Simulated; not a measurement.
```cif
data_yzrcn
_symmetry_space_group_name_H-M 'R3m:H'
_symmetry_Int_Tables_number 160
_cell_length_a 3.3578
_cell_length_b 3.3578
_cell_length_c 16.6270
_cell_angle_alpha 90.000
_cell_angle_beta 90.000
_cell_angle_gamma 120.000
_cell_volume 162.35
loop_
_atom_site_label
_atom_site_type_symbol
_atom_site_symmetry_multiplicity
_atom_site_Wyckoff_symbol
_atom_site_fract_x
_atom_site_fract_y
_atom_site_fract_z
_atom_site_occupancy
Zr1 Zr 3 a 0.00000 0.00000 0.00108 1
Y1 Y 3 a 0.33333 0.66667 0.16827 1
C1 C 3 a 0.66667 0.33333 0.07563 1
N1 N 3 a 0.00000 0.00000 0.25501 1
_calc_subject 'Phonon-limited resistivity of YZrCN (ZrC-YN rocksalt ordered along 111)'
_calc_method 'DFT PBEsol, scalar-relativistic, plane waves, PAW'
_calc_program 'unnamed code'
_calc_settings_of_one_run 'cutoff 420 eV, 6×6×6 k-mesh, Methfessel-Paxton occupations, smearing width 0.2 eV, 8×8×8 scattering mesh, electron occupations off, 2×2×2 q-mesh'
_calc_cost '7 runs, 29 min in all on 4 threads of Arm Neoverse V2, shared host (the runs of this entry)'
_calc_notes 'The structure was built from a prototype and need not be the compound’s stable phase. The program’s warnings: phonon interpolation lacks quadrupole term. The crystal may be a metal at this level alone. The resistivity is not converged: the component that moves most changes by 92 % between the two finest meshes at 300 K. The structure is a hand-built model. This may be a metal at this level alone: the functional, the spin order or a missing U can close a gap that the real material has. In the run quoted no mode is imaginary at the wavevectors of the 2×2×2 mesh; wavevectors off that mesh are interpolated. Only scattering by harmonic phonons counts; impurities, grain boundaries and thermal expansion are left out. The structure was built by hand as an ordered model, and its stability against other phases was not tested.'
_calc_run 'PBEsol, q 2×2×2, k 6×6×6, scattering 8×8×8'
_calc_coupling_constant_lambda '0.198'
_calc_log_mean_phonon_energy_omega_log '34.0 meV'
_calc_states_at_the_fermi_level '0.198 states/eV/spin/cell'
_calc_resistivity_at_300_k_principal_values '36.4, 50.9, 50.9 μΩ cm'
_calc_drude_plasma_energy '2.10 eV'
_calc_resistivity_times_mean_free_path '59.6 × 10⁻¹⁶ Ω m²'
_calc_hall_coefficient_at_300_k '-203 × 10⁻¹¹ m³/C'
_calc_change_between_its_two_finest_scattering_meshes 'λ 18 %, resistivity at 300 K 92 %'
_calc_time_of_that_run '2.2 min'
```

[Logs are printed without paths, hosts, clocks, repeated set-up lines and the standing remarks that a program may print on its own settings, such as how far it seeks lower states.]

[Hosts, paths, dates, database ids (printed as entryN), source tags and the programs' standing remarks are cut or masked in the printed files.]
